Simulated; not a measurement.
# Simulated STM of Ru(0001)-(√3×√3)R30°-C, hcp site, part 2 of 3

What would an STM show on Ru(0001)-(√3×√3)R30°-C, hcp site at several biases?

Plane-wave DFT, PBE-D3(BJ), built-in PAW (the session's first sound run).

So far, work function, upper face (eV): step 2 (relaxing the slab) 5.55.

### Step 3. Images and spectra

This step: plane-wave DFT, PBE-D3(BJ), built-in PAW; Tersoff-Hamann images.

In the Tersoff-Hamann model the current follows the density of the states between the Fermi level and the bias, at the tip's place. That density is a faint tail, so the mesh is dense, empty bands are added and converged tightly, and narrow windows give the spectrum.

The input, input.yaml:

```yaml
crystal:
  lattice:
    - [4.6765371804, 0.0, 0.0]
    - [2.3382685902, 4.05, 0.0]
    - [0.0, 0.0, 25.0570087587]
  atoms:
    - { symbol: Ru, position: [0.0, 0.3333333333, 0.3392264449] }
    - { symbol: Ru, position: [0.3333333333, 0.6666666667, 0.3392264449] }
    - { symbol: Ru, position: [0.6666666667, 0.0, 0.3392264449] }
    - { symbol: Ru, position: [-1.7e-09, 0.0, 0.4245678366] }
    - { symbol: Ru, position: [0.333333335, 0.3333333317, 0.4245678366] }
    - { symbol: Ru, position: [0.6666666667, 0.6666666683, 0.4245678366] }
    - { symbol: Ru, position: [0.0, 0.3333333333, 0.5099056337] }
    - { symbol: Ru, position: [0.3333333333, 0.6666666667, 0.5099056337] }
    - { symbol: Ru, position: [0.6666666667, 0.0, 0.5093939565] }
    - { symbol: Ru, position: [0.0076842856, 0.0, 0.5946113017] }
    - { symbol: Ru, position: [0.3256490478, 0.3410176189, 0.5946113017] }
    - { symbol: Ru, position: [0.6666666667, 0.6589823811, 0.5946113017] }
    - { symbol: C, position: [0.6666666667, 1.0, 0.636688984] }
kpoints:
  mp_grid: { grid: [18, 18, 1] }
hamiltonian:
  xc: pbe
  dispersion: d3bj
scf:
  occupations: { method: fermi_dirac, width: 0.05 }
  convergence: { dr2_threshold: 1.0e-09 }
  n_extra_bands: 26
efield:
  axis: 3
  dipole_correction: true
  ramp_position: 0.97
  ramp_width: 0.06
output:
  band_densities:
    - { e_range: [-0.05, 0] }
    - { e_range: [-0.4, 0] }
    - { e_range: [-1.2, 0] }
    - { e_range: [0, 0.05] }
    - { e_range: [0, 0.4] }
    - { e_range: [0, 1.2] }
    - { e_range: [-2.0, -1.8] }
    - { e_range: [-1.8, -1.6] }
    - { e_range: [-1.6, -1.4] }
    - { e_range: [-1.4, -1.2] }
    - { e_range: [-1.2, -1.0] }
    - { e_range: [-1.0, -0.8] }
    - { e_range: [-0.8, -0.6] }
    - { e_range: [-0.6, -0.4] }
    - { e_range: [-0.4, -0.2] }
    - { e_range: [-0.2, 0.0] }
    - { e_range: [0.0, 0.2] }
    - { e_range: [0.2, 0.4] }
    - { e_range: [0.4, 0.6] }
    - { e_range: [0.6, 0.8] }
    - { e_range: [0.8, 1.0] }
    - { e_range: [1.0, 1.2] }
    - { e_range: [1.2, 1.4] }
    - { e_range: [1.4, 1.6] }
    - { e_range: [1.6, 1.8] }
    - { e_range: [1.8, 2.0] }
  band_residual_tolerance: 0.0001
  dos: { projected: true, e_range: [-5, 4] }
  write_potential: true
  write_density: true
  volumetric_format: npy
```

Started as:

```
$ dft run input.yaml --threads 4 --pin off --max-ram 6144MiB --backend cpu --events-out ev --progress --plain --runs-dir out
```

Numbers of over 12 decimals in the logs are rounded to 6 here.

What it wrote:

```text
[...]
Crystal: 13 atoms, lattice volume = 474.579 Å³
Basis set: ecut = 420 eV, 9305 PW (Γ)
Bands: 124, of which v1, the nominal top of the filled ones, is band 98 counted from 1 (97 counted from 0)
Symmetry: 6 space group operations
[...]
k-points: 37 of 324 (time reversal used)
[...]
SCF iter   1: F=—  HF=-70794.364403 eV  |F-HF|=—  |Δ(HF+E_count)|=         —  Δρ=1.14e-2  dr2=3.21e0  ethr=1.77e-3  p=-0.024 e·Å  D=-8.99e-3 V/Å  ΔV_dip=0.23 eV  dr2_dipole=4.81e-2  V_vac-E_F(+/−)=4.94/4.72 eV  ⟨swp⟩=7.7  Hψ=19364  notcnv=0  defer=171
[...]
SCF iter  11: F=-70794.270101 eV  HF=-70794.270101 eV  |F-HF|=4.66e-10  |Δ(HF+E_count)|=   8.15e-9  Δρ=2.35e-7  dr2=3.04e-10  ethr=1.00e-12  p=-0.060 e·Å  D=-2.28e-2 V/Å  ΔV_dip=0.57 eV  dr2_dipole=8.90e-14  V_vac-E_F(+/−)=5.56/4.99 eV  ⟨swp⟩=20.8  Hψ=17511  notcnv=0
SCF 1 converged in 11 iterations: F = -70794.270101 eV  dr2 = 3.04e-10
[...]
NSCF: frozen V_eff on 37 k-points
efield: sawtooth ramp at fractional position 0.9700 (kept from the solve that this one continues, or follows in the run), width 0.0600; the density the first Hamiltonian is built on has a dipole p = -0.060 e·Å; the dipole correction subtracts the counter field D = -2.28e-2 V/Å, which shifts the + side's vacuum level by +0.57 eV against the − side's; the planar-averaged density in the ramp window peaks in size at 7.4e-7 e/Å³
WARN: The output density's exchange-correlation potential varies sharply where the density is thin. Do not read a vacuum level from v_tot or v_xc, or from such a field of the output density. On a cell that repeats whose density bears no net charge and no dipole along the vacuum's axis use v_es (v_loc + v_h of the components); under efield.dipole_correction with no amplitude use v_es + v_field, which holds any externa [...]
SCF converged after 11 iterations
Free energy (F): -70794.270101 eV
[...]
Internal energy: -70794.159749 eV  (E = F + TS)
E sigma→0 (E₀):  -70794.214925 eV
Entropy (-TS):   -0.110352 eV (-8.489 meV/atom)
Fermi energy:    4.867764 eV
Dipole field:    D = -0.022834 V/Å  (p = -0.059885 e·Å, saw-weighted, corrected)
Work function:   Φ+ = 5.5617 eV   Φ− = 4.9895 eV
[...]
--- Band table (eV; the first three rows and the last of 37) ---
  k-point 0: bands = [... 94 lower, 4.0537, 4.0537, 4.7027, 4.7027, 5.2276, 5.2276, 5.3336, 5.3336, ... 22 higher]
  k-point 1: bands = [... 94 lower, 4.0432, 4.0522, 4.6976, 4.7074, 5.2085, 5.2180, 5.2490, 5.3365, ... 22 higher]
  k-point 2: bands = [... 94 lower, 4.0118, 4.0594, 4.6497, 4.7079, 4.9295, 5.1220, 5.2212, 5.3176, ... 22 higher]
  k-point 36: bands = [... 94 lower, 4.8499, 4.8499, 4.9943, 5.1187, 5.1187, 5.1932, 5.2358, 5.2358, ... 22 higher]
--- Band densities, each state counted as filled ---
  window                                       electrons  max residual (eV)  cut levels
  e_range: [-0.05, 0]                           0.561728             2.0e-6           0
  e_range: [-0.4, 0]                            5.493827             3.2e-6           0
  e_range: [-1.2, 0]                           15.376543             3.2e-6           0
  e_range: [0, 0.05]                            0.629630             6.6e-6           0
  e_range: [0, 0.4]                             5.160494             3.1e-5           0
  e_range: [0, 1.2]                            18.197531             3.4e-5           0
  e_range: [-2, -1.8]                           4.253086             1.2e-6           0
  e_range: [-1.8, -1.6]                         3.296296             1.3e-6           0
  e_range: [-1.6, -1.4]                         3.827160             1.3e-6           0
  e_range: [-1.4, -1.2]                         3.759259             1.4e-6           0
  e_range: [-1.2, -1]                           2.364198             1.2e-6           0
  e_range: [-1, -0.8]                           2.919753             1.3e-6           0
  e_range: [-0.8, -0.6]                         2.388889             1.2e-6           0
  e_range: [-0.6, -0.4]                         2.209877             1.2e-6           0
  e_range: [-0.4, -0.2]                         2.086420             2.0e-6           0
  e_range: [-0.2, 0]                            3.407407             3.2e-6           0
  e_range: [0, 0.2]                             2.179012             3.1e-5           0
  e_range: [0.2, 0.4]                           2.981481             2.6e-5           0
  e_range: [0.4, 0.6]                           3.493827             3.4e-5           0
  e_range: [0.6, 0.8]                           3.055556             3.4e-5           0
  e_range: [0.8, 1]                             3.777778             3.0e-5           0
  e_range: [1, 1.2]                             2.709877             3.4e-5           0
  e_range: [1.2, 1.4]                           4.537037             3.2e-5           0
  e_range: [1.4, 1.6]                           3.333333             3.3e-5           0
  e_range: [1.6, 1.8]                           2.685185             1.3e-5           0
  e_range: [1.8, 2]                             1.037037             4.4e-6           0
```

It took 4 min on 4 threads of Arm Neoverse V1, shared host; peak memory 2.9 GiB; 16 min of CPU time.

Reading the cycles: dr2 is the Hartree energy of the density residual (eV), the measure of convergence; HF is the Harris–Foulkes estimate of the energy, which meets the free energy F at convergence.

Numbers from this step:

| Property | Result |
| --- | --- |
| energy at zero smearing | -70794.2149 eV |
| work function, upper face | 5.562 eV |
| work function, lower face | 4.990 eV |
| dipole along the normal | -0.05989 e·Å |
| decay constant at -0.05 V | 1.337 Å⁻¹ |
| decay constant at -0.4 V | 1.380 Å⁻¹ |
| decay constant at -1.2 V | 1.421 Å⁻¹ |
| decay constant at +0.05 V | 1.312 Å⁻¹ |
| decay constant at +0.4 V | 1.332 Å⁻¹ |
| decay constant at +1.2 V | 1.296 Å⁻¹ |
| step between the vacuum levels | 0.5721 eV |

Tip height over the top atom over a1 and a2. Constant current at the density 3.070e-06 e/Å^3, sample bias +0.4 V.

Values in Å, 16 rows by 16 columns:
```
3.53 3.49 3.46 3.44 3.43 3.44 3.48 3.53 3.57 3.61 3.63 3.64 3.64 3.62 3.60 3.56
3.53 3.49 3.46 3.44 3.42 3.43 3.46 3.50 3.54 3.58 3.61 3.63 3.63 3.61 3.59 3.56
3.52 3.49 3.46 3.43 3.42 3.42 3.44 3.47 3.51 3.55 3.58 3.60 3.60 3.60 3.58 3.55
3.50 3.47 3.45 3.43 3.41 3.41 3.42 3.44 3.48 3.52 3.55 3.57 3.57 3.57 3.55 3.53
3.48 3.46 3.44 3.42 3.41 3.40 3.40 3.42 3.45 3.48 3.51 3.53 3.54 3.54 3.52 3.50
3.46 3.44 3.43 3.42 3.41 3.40 3.40 3.41 3.43 3.45 3.48 3.50 3.50 3.50 3.49 3.48
3.44 3.43 3.43 3.43 3.42 3.42 3.41 3.41 3.42 3.43 3.45 3.46 3.47 3.47 3.46 3.45
3.43 3.43 3.43 3.44 3.44 3.44 3.44 3.43 3.43 3.43 3.43 3.44 3.44 3.44 3.44 3.43
3.41 3.42 3.43 3.45 3.46 3.47 3.47 3.46 3.45 3.44 3.43 3.43 3.43 3.42 3.42 3.41
3.40 3.41 3.43 3.45 3.48 3.50 3.50 3.50 3.49 3.48 3.46 3.44 3.43 3.42 3.41 3.40
3.40 3.40 3.42 3.45 3.48 3.51 3.53 3.54 3.54 3.52 3.50 3.48 3.46 3.44 3.42 3.41
3.41 3.41 3.42 3.44 3.48 3.52 3.55 3.57 3.57 3.57 3.55 3.53 3.50 3.47 3.45 3.43
3.43 3.42 3.42 3.44 3.47 3.51 3.55 3.58 3.60 3.60 3.60 3.58 3.55 3.52 3.49 3.46
3.46 3.44 3.42 3.43 3.46 3.50 3.54 3.58 3.61 3.63 3.63 3.61 3.59 3.56 3.53 3.49
3.49 3.46 3.44 3.43 3.44 3.48 3.53 3.57 3.61 3.63 3.64 3.64 3.62 3.60 3.56 3.53
3.51 3.48 3.45 3.43 3.44 3.46 3.50 3.55 3.60 3.63 3.65 3.65 3.64 3.62 3.58 3.55
```
Columns: a1 from 0 to 0.938; rows upwards: a2 from 0 to 0.938.

Tip height over the top atom over a1 and a2. Constant current at the density 1.098e-05 e/Å^3, sample bias +1.2 V.

Ten even steps from '0' (3.26 Å) to '9' (3.77 Å):
```
5321124678999986
5321113467899887
5421001356788876
5321000234667766
4321000023455655
3211000012234444
2111000001122332
1111111111111111
0011223322111000
0012234444321100
0002345565543210
0002346677665321
1001356788876542
2111346789988753
3211246789999865
4311235789999876
```
Columns: a1 from 0 to 0.938; rows upwards: a2 from 0 to 0.938.

Tip height over the top atom over a1 and a2. Constant current at the density 5.285e-07 e/Å^3, sample bias -0.05 V.

Ten even steps from '_' (3.21 Å) to '@' (3.58 Å):
```
##%%@@@@@@%%##**==::..____::==**
##%%@@@@@@@@%%##**==--::..::==++
##%%@@@@@@@@@@%%##**++==----==++
**%%%%@@@@@@@@@@%%%%##**++++++++
##%%%%@@@@@@@@@@@@@@%%####******
##%%%%@@@@@@@@@@@@@@@@%%%%%%####
%%%%@@@@@@@@@@@@@@@@@@@@@@@@%%%%
@@@@@@@@@@@@@@@@@@@@@@@@@@@@@@@@
@@@@@@@@@@@@@@%%%%%%%%@@@@@@@@@@
@@@@@@@@@@%%%%%%######%%%%@@@@@@
@@@@@@@@@@%%####******##%%%%@@@@
@@@@@@@@%%%%##**++++++++**%%%%@@
@@@@@@@@%%##**++==----==++##%%@@
@@@@@@@@%%##**==--::..::==++##%%
%%@@@@@@%%##**==::..____::==**##
%%@@@@@@%%##**++--..____..--++##
```
Columns: a1 from 0 to 0.938; rows upwards: a2 from 0 to 0.938.

Tip height over the top atom over a1 and a2. Constant current at the density 2.521e-06 e/Å^3, sample bias -0.4 V.

Ten even steps from '0' (3.455 Å) to '9' (3.526 Å):
```
7899754210000024
5799875432100013
4689987654321012
3579999876643212
3578999998875432
4578999999987654
6678999999999876
8889999888899998
9999998766678999
9999987654457899
9999887543235789
9998766432123579
9987654321012468
9987543210001357
8997542100000247
8998642100000136
```
Columns: a1 from 0 to 0.938; rows upwards: a2 from 0 to 0.938.

Density over a1 and a2. Constant height 3.5 Å over the top atom, sample bias +0.4 V.

Ten even steps from '0' (2.38 × 1e-6 e/Å³) to '9' (4.70 × 1e-6 e/Å³):
```
3210012357999865
3210001246788765
3210000134677764
3210000123455544
2110000012344433
1100000001223322
1000000000111111
0001111000011110
0001111111000000
0001223322110000
0001234443321100
0001234555443210
0000134677764321
1000124678876532
2100123579998653
3210013578999864
```
Columns: a1 from 0 to 0.938; rows upwards: a2 from 0 to 0.938.

Local density of states 4 A over the top atom against energy, zero at the Fermi level; values in e/(Å³ eV):

```
energy (eV)  mean over the cell  over C (atom 13)  over Ru (atom 10)
      -1.90              7.1e-7            1.8e-6             6.9e-7
      -1.70              6.1e-7            1.4e-6             6.0e-7
      -1.50              7.2e-7            1.4e-6             7.0e-7
      -1.30              2.2e-6            4.0e-6             2.2e-6
      -1.10              1.3e-6            2.2e-6             1.3e-6
      -0.90              1.3e-6            9.2e-7             1.3e-6
      -0.70              1.0e-6            1.7e-6             1.0e-6
      -0.50              7.5e-7            1.0e-6             7.5e-7
      -0.30              9.0e-7            9.1e-7             9.1e-7
      -0.10              2.3e-6            1.8e-6             2.3e-6
      -0.03              2.8e-6            1.4e-6             2.9e-6
       0.03              2.4e-6            1.8e-6             2.5e-6
       0.10              1.8e-6            2.0e-6             1.8e-6
       0.30              2.2e-6            3.6e-6             2.3e-6
       0.50              2.9e-6            5.9e-6             2.9e-6
       0.70              1.5e-6            3.4e-6             1.6e-6
       0.90              2.9e-6            5.7e-6             2.8e-6
       1.10              3.6e-6            8.1e-6             3.5e-6
       1.30              2.6e-6            4.5e-6             2.6e-6
       1.50              2.9e-6            5.6e-6             2.7e-6
       1.70              6.9e-6            1.3e-5             6.6e-6
       1.90              4.8e-6            4.2e-6             4.8e-6
```

States from -1.2 to 0 eV. Planar mean of the window's density against height over the top atom:

```
height over the top atom (Å)  planar mean of the window's density (e/Å³)
                        1.50                                     0.00167
                        1.75                                      8.5e-4
                        2.00                                      4.3e-4
                        2.25                                      2.1e-4
                        2.50                                      1.1e-4
                        2.75                                      5.2e-5
                        3.00                                      2.6e-5
                        3.25                                      1.3e-5
                        3.50                                      6.2e-6
                        3.75                                      3.1e-6
                        4.00                                      1.5e-6
                        4.25                                      7.4e-7
                        4.50                                      3.6e-7
                        4.75                                      1.8e-7
                        5.00                                      8.9e-8
                        5.25                                      4.4e-8
                        5.50                                      2.2e-8
                        5.75                                      1.1e-8
                        6.00                                      5.4e-9
                        6.25                                      2.7e-9
                        6.50                                      1.4e-9
                        6.75                                     6.8e-10
                        7.00                                     3.4e-10
                        7.25                                     1.7e-10
```

Projected DOS per atom over height of the atomic layer and energy from the Fermi level. Layers: Ru3 Ru3 Ru3 Ru3 C from below.

Ten even steps from '_' (0.17 states/eV) to '@' (2.53 states/eV), each cell a mean:
```
________..
________..
______..--
________..
..____....
------::__
++####--__
++====--__
**======..
==--::--__
++::::--__
++::::--__
++------..
##====++__
@@++++++__
**++****..
++****++__
--------..
========::
========..
==++====..
==++----::
```
Columns: height of the atomic layer (Å) from 8.5 to 16.0 (not evenly spaced); rows upwards: energy from the Fermi level (eV) from -4.97 to 3.92.

Band density in the ca plane at fractional y = 0.000, with atoms of Ru and C within 0.2 Å of it.

Values in units of 1e-2 Å⁻³, 7 rows by 16 columns, each cell a mean:
```
0.2 0.2 0.4 1.0 0.2 0.3 0.3 1.7 0.4 0.1 0.0 0.0 0.0 0.0 0.0 0.0
0.8 1.4 0.1 0.2 0.3 1.7 0.3 0.1 0.3 0.2 0.0 0.0 0.0 0.0 0.0 0.0
1.0 2.1 0.1 0.1 0.3 1.9 0.4 0.0 0.4 0.2 0.0 0.0 0.0 0.0 0.0 0.0
0.4 0.5 0.1 0.1 0.1 0.7 0.1 0.0 0.1 0.1 0.0 0.0 0.0 0.0 0.0 0.0
0.1 0.1 0.0 0.0 0.0 0.1 0.0 0.0 0.1 0.0 0.0 0.0 0.0 0.0 0.0 0.0
0.1 0.1 0.1 0.3 0.1 0.2 0.1 0.3 0.5 0.1 0.0 0.0 0.0 0.0 0.0 0.0
0.1 0.1 0.4 1.5 0.2 0.1 0.3 1.7 1.6 0.2 0.0 0.0 0.0 0.0 0.0 0.0
```
Columns run along c (16.0 Å, from fractional 0.30 to 0.93 of the cell), rows up along a (4.7 Å). Atoms in or near the plane, at fractional coordinates: Ru at (0.34, 0.67), Ru at (0.42, 0.00), Ru at (0.51, 0.67), Ru at (0.59, 0.01), C at (0.64, 0.67).

Band density in the ca plane at fractional y = 0.000, with atoms of Ru and C within 0.2 Å of it.

Ten steps, logarithmic in the rise over the least value, from '0' (0.00 Å⁻³) to '9' (0.30 Å⁻³), each cell a mean:
```
23332246787532222158886543100000000000000000
45665434566444564235665443100000000000000000
57988631333346887422233454210000000000000000
57999730121246897521123554310000000000000000
57999731221246887521123454210000000000000000
46778631222235776311222333100000000000000000
34444311221123443211221111100000000000000000
33322211111001121112222211000000000000000000
23332211221111222122333321100000000000000000
33333223454322332223555532100000000000000000
23333235776432332135677643100000000000000000
22222247888631221158998753100000000000000000
```
Columns run along c (16.0 Å, from fractional 0.30 to 0.93 of the cell), rows up along a (4.7 Å). Atoms in or near the plane, at fractional coordinates: Ru at (0.34, 0.67), Ru at (0.42, 0.00), Ru at (0.51, 0.67), Ru at (0.59, 0.01), C at (0.64, 0.67).

Band density in the ca plane at fractional y = 0.000, with atoms of Ru and C within 0.2 Å of it.

Ten steps, logarithmic in the rise over the least value, from '0' (0.00 Å⁻³) to '9' (0.73 Å⁻³), each cell a mean:
```
33443346887632222258986543100000000000000000
45665434676545554235665443210000000000000000
57888642343346887423334555310000000000000000
58999741121246887521224566410000000000000000
57999742222246887522224565310000000000000000
46777532333345676422322343210000000000000000
34554322332223443212332222100000000000000000
33433212222212222112332221100000000000000000
34443222333211222223343321100000000000000000
34443323555322333224565432100000000000000000
34443336787532333235787642100000000000000000
33333347887631222257998642100000000000000000
```
Columns run along c (16.0 Å, from fractional 0.30 to 0.93 of the cell), rows up along a (4.7 Å). Atoms in or near the plane, at fractional coordinates: Ru at (0.34, 0.67), Ru at (0.42, 0.00), Ru at (0.51, 0.67), Ru at (0.59, 0.01), C at (0.64, 0.67).

By hand: a state at energy E under a flat barrier decays with κ = 0.512 √(barrier in eV) Å⁻¹. For the window at +0.05 V the mean barrier is 5.56 − (+0.03) = 5.54 eV, so κ = 1.21 Å⁻¹ for states at the zone centre; the fit gives 1.31 Å⁻¹. It is larger, as for states with momentum along the surface, which decay faster.

Over the biases and setpoints the corrugation runs from 0.071 to 0.51 Å.

[end of part 2 of 3]

[Logs are printed without paths, hosts, clocks, repeated set-up lines and the standing remarks that a program may print on its own settings, such as how far it seeks lower states.]

[Hosts, paths, dates, database ids (printed as entryN), source tags and the programs' standing remarks are cut or masked in the printed files.]
